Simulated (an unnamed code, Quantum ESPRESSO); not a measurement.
# Ba2SeO (invented, CuAu-ordered zincblende type): band edges in two programs, part 2 of 5

Wanted: the same band-edge quantities of Ba2SeO (invented, CuAu-ordered zincblende type) from two programs at one cell.

Quantum ESPRESSO 7.5 and the unnamed code; DFT PBE, scalar-relativistic, plane waves, GBRV ultrasoft pseudopotentials (the session's first sound run).

So far, gap on the ground-state mesh (eV): step 2 (ground state, Quantum ESPRESSO) 1.83.

## Step 3: Bands over the whole zone, Quantum ESPRESSO

A mesh of 12×12×10 points at fixed density shows where the extrema lie and feeds the interpolation.

Input file nscf.in:

```
&CONTROL
  verbosity = 'high'
  calculation = 'nscf'
  prefix      = 'x'
  outdir      = './tmp'
  pseudo_dir  = './pseudo'
/
&SYSTEM
  nbnd = 26
  ibrav       = 0
  nat         = 4
  ntyp        = 3
  ecutwfc     = 45.0
  ecutrho     = 270.0
  occupations = 'fixed'
/
&ELECTRONS
  diago_full_acc = .true.
  diago_thr_init = 1.0d-9
  conv_thr         = 1.0d-12
  mixing_beta      = 0.7
  electron_maxstep = 100
/
ATOMIC_SPECIES
 O      15.9990  O.upf
 Se     78.9710  Se.upf
 Ba    137.3270  Ba.upf
CELL_PARAMETERS angstrom
     4.685353978    0.000000000    0.000000000
     0.000000000    4.685353978    0.000000000
     0.000000000    0.000000000    6.542255405
ATOMIC_POSITIONS crystal
 O      0.000000000   0.000000000   0.000000000
 Se     0.500000000   0.500000000   0.500000000
 Ba     0.000000000   0.500000000   0.188431435
 Ba     0.500000000   0.000000000   0.811568565
K_POINTS automatic
 12 12 10 0 0 0
```

Started as:

```bash
> OMP_NUM_THREADS=1 mpirun -n 4 pw.x -nk 4 -in nscf.in > nscf.out
```

Log:

```text
[banner, memory and clock lines left out]
Program PWSCF v.7.5

     Atomic positions and unit cell read from directory:
     ./tmp/x.save/

     Message from routine setup:
     using ibrav=0 with symmetry is DISCOURAGED, use correct ibrav instead

     G-vector sticks info

     bravais-lattice index     =            0
     lattice parameter (alat)  =       8.8540  a.u.
     unit-cell volume          =     969.1900 (a.u.)^3
     number of atoms/cell      =            4
     number of atomic types    =            3
     number of electrons       =        32.00
     number of Kohn-Sham states=           26
     kinetic-energy cutoff     =      45.0000  Ry
     charge density cutoff     =     270.0000  Ry
     Exchange-correlation= SLA  PW   PBE  PBE
                           (   1   4   3   4   0   0   0)

     celldm(1)=   8.854036  celldm(2)=   0.000000  celldm(3)=   0.000000
     celldm(4)=   0.000000  celldm(5)=   0.000000  celldm(6)=   0.000000

     crystal axes: (cart. coord. in units of alat)
               a(1) = (   1.000000   0.000000   0.000000 )
               a(2) = (   0.000000   1.000000   0.000000 )
               a(3) = (   0.000000   0.000000   1.396320 )

     reciprocal axes: (cart. coord. in units 2 pi/alat)
               b(1) = (  1.000000  0.000000  0.000000 )
               b(2) = (  0.000000  1.000000  0.000000 )
               b(3) = (  0.000000  0.000000  0.716168 )

     PseudoPot. # 1 for O  read from file:
     ./pseudo/O.upf
     Pseudo is Ultrasoft + core correction, Zval =  6.0
     Using radial grid of  737 points,  5 beta functions with:
                l(1) =   0
                l(2) =   0
                l(3) =   1
                l(4) =   1
                l(5) =   2
     Q(r) pseudized with  8 coefficients,  rinner =    0.900   0.900   0.900
                                                       0.900   0.900

     PseudoPot. # 2 for Se read from file:
     ./pseudo/Se.upf
     Pseudo is Ultrasoft + core correction, Zval =  6.0
     Using radial grid of  877 points,  6 beta functions with:
                l(1) =   0
                l(2) =   0
                l(3) =   1
                l(4) =   1
                l(5) =   2
                l(6) =   2
     Q(r) pseudized with  8 coefficients,  rinner =    1.300   1.300   1.300
                                                       1.300   1.300

     PseudoPot. # 3 for Ba read from file:
     ./pseudo/Ba.upf
     Pseudo is Ultrasoft + core correction, Zval = 10.0
     Using radial grid of  907 points,  7 beta functions with:
                l(1) =   0
                l(2) =   0
                l(3) =   1
                l(4) =   1
                l(5) =   2
                l(6) =   2
                l(7) =   3
     Q(r) pseudized with  6 coefficients,  rinner =    1.700   1.700   1.700
                                                       1.700   1.700   1.700
                                                       1.700

     atomic species   valence    mass     pseudopotential
     O                 6.00    15.99900     O ( 1.00)
     Se                6.00    78.97100     Se( 1.00)
     Ba               10.00   137.32700     Ba( 1.00)

      8 Sym. Ops. (no inversion) found

   Cartesian axes

     site n.     atom                  positions (alat units)
         1        O      tau(   1) = (   0.0000000   0.0000000   0.0000000  )
         2        Se     tau(   2) = (   0.5000000   0.5000000   0.6981602  )
         3        Ba     tau(   3) = (   0.0000000   0.5000000   0.2631107  )
         4        Ba     tau(   4) = (   0.5000000   0.0000000   1.1332098  )

   Crystallographic axes

     site n.     atom                  positions (cryst. coord.)
         1        O      tau(   1) = (  0.0000000  0.0000000  0.0000000  )
         2        Se     tau(   2) = (  0.5000000  0.5000000  0.5000000  )
         3        Ba     tau(   3) = (  0.0000000  0.5000000  0.1884314  )
         4        Ba     tau(   4) = (  0.5000000  0.0000000  0.8115686  )

     number of k points=   168
                       cart. coord. in units 2pi/alat
        k(    1) = (   0.0000000   0.0000000   0.0000000), wk =   0.0013889
        k(    2) = (   0.0000000   0.0000000   0.0716168), wk =   0.0027778
        k(    3) = (   0.0000000   0.0000000   0.1432336), wk =   0.0027778
        k(    4) = (   0.0000000   0.0000000   0.2148504), wk =   0.0027778
        k(    5) = (   0.0000000   0.0000000   0.2864672), wk =   0.0027778
        k(    6) = (   0.0000000   0.0000000  -0.3580840), wk =   0.0013889
        [...]

                       cryst. coord.
        k(    1) = (   0.0000000   0.0000000   0.0000000), wk =   0.0013889
        k(    2) = (   0.0000000   0.0000000   0.1000000), wk =   0.0027778
        k(    3) = (   0.0000000   0.0000000   0.2000000), wk =   0.0027778
        k(    4) = (   0.0000000   0.0000000   0.3000000), wk =   0.0027778
        k(    5) = (   0.0000000   0.0000000   0.4000000), wk =   0.0027778
        k(    6) = (   0.0000000   0.0000000  -0.5000000), wk =   0.0013889
        [...]

     Dense  grid:    72509 G-vectors     FFT dimensions: (  48,  48,  72)

     Smooth grid:    39545 G-vectors     FFT dimensions: (  40,  40,  54)

     The potential is recalculated from file :
     ./tmp/x.save/charge-density

     negative rho (up, down):  1.703E-01 0.000E+00
     Starting wfcs are   34 randomized atomic wfcs

     Band Structure Calculation
     Davidson diagonalization with overlap

     Computing kpt #:     1  of    42 on this pool

     Computing kpt #:     2  of    42 on this pool

     Computing kpt #:     3  of    42 on this pool

     Computing kpt #:     4  of    42 on this pool

     Computing kpt #:     5  of    42 on this pool

     Computing kpt #:     6  of    42 on this pool

     Computing kpt #:     7  of    42 on this pool

     Computing kpt #:     8  of    42 on this pool

     Computing kpt #:     9  of    42 on this pool

     Computing kpt #:    10  of    42 on this pool

     Computing kpt #:    11  of    42 on this pool

     Computing kpt #:    12  of    42 on this pool

     Computing kpt #:    13  of    42 on this pool

     Computing kpt #:    14  of    42 on this pool

     Computing kpt #:    15  of    42 on this pool

     Computing kpt #:    16  of    42 on this pool

[...]
Computing kpt #:    35  of    42 on this pool

     Computing kpt #:    36  of    42 on this pool

     Computing kpt #:    37  of    42 on this pool

     Computing kpt #:    38  of    42 on this pool

     Computing kpt #:    39  of    42 on this pool

     Computing kpt #:    40  of    42 on this pool

     Computing kpt #:    41  of    42 on this pool

     Computing kpt #:    42  of    42 on this pool

     ethr =  1.00E-09,  avg # of iterations = 49.9

     End of band structure calculation

          k = 0.0000 0.0000 0.0000 (  4911 PWs)   bands (ev):

   -21.5909 -21.4895 -10.5320  -7.2593  -6.9924  -6.9924  -6.6958  -6.5733
    -6.5733  -5.2940   3.2326   3.5806   3.6497   3.6497   4.5209   4.5209
     6.3527   7.7763   8.6665   9.6271  10.1822  10.1822  10.8058  11.4114
    11.4906  12.0159

          k = 0.0000 0.0000 0.0716 (  4923 PWs)   bands (ev):

   -21.5903 -21.4901 -10.5313  -7.2695  -6.9908  -6.9908  -6.6916  -6.5752
    -6.5752  -5.2848   3.2236   3.5399   3.6634   3.6634   4.4997   4.4997
     6.4596   7.7903   8.7233   9.6423  10.2221  10.2221  10.5704  11.4329
    11.4972  12.0322

          k = 0.0000 0.0000 0.1432 (  4970 PWs)   bands (ev):

   -21.5889 -21.4916 -10.5293  -7.2951  -6.9863  -6.9863  -6.6816  -6.5803
    -6.5803  -5.2609   3.1886   3.4554   3.7027   3.7027   4.4410   4.4410
     6.7448   7.8474   8.8556   9.6850  10.1452  10.3300  10.3300  11.2914
    11.4053  12.0855

          k = 0.0000 0.0000 0.2149 (  4966 PWs)   bands (ev):

   -21.5869 -21.4935 -10.5267  -7.3250  -6.9806  -6.9806  -6.6707  -6.5868
    -6.5868  -5.2316   3.1194   3.3930   3.7609   3.7609   4.3592   4.3592
     7.1271   7.9705   8.9505   9.7447   9.7564  10.4713  10.4713  10.9729
    11.1269  12.1638

     [... levels at further points cut ...]
          k =-0.5000-0.5000-0.3581 (  4960 PWs)   bands (ev):

   -21.5136 -21.5136 -10.9422  -7.5510  -7.2860  -6.8858  -6.8858  -6.5936
    -5.8386  -5.0881   3.5933   3.5933   3.9141   3.9141   4.1231   4.4455
     7.6385   8.1593   8.1593   8.2301  10.3685  10.8258  10.8258  11.3332
    12.3135  12.8959

     highest occupied, lowest unoccupied level (ev):     4.5209    6.3527

     XML data file, pseudopotentials, collected wavefunctions
```

This step gave:

```yaml
gap_on_the_band_mesh: 1.832 eV
```

(Part 2 of 5 ends here.)

[Launcher and loader lines and one remark on files are left out of these logs.]

[Logs are printed without paths, hosts, clocks, repeated set-up lines and the standing remarks that a program may print on its own settings, such as how far it seeks lower states.]

[Hosts, paths, dates, database ids (printed as entryN), source tags and the programs' standing remarks are cut or masked in the printed files.]
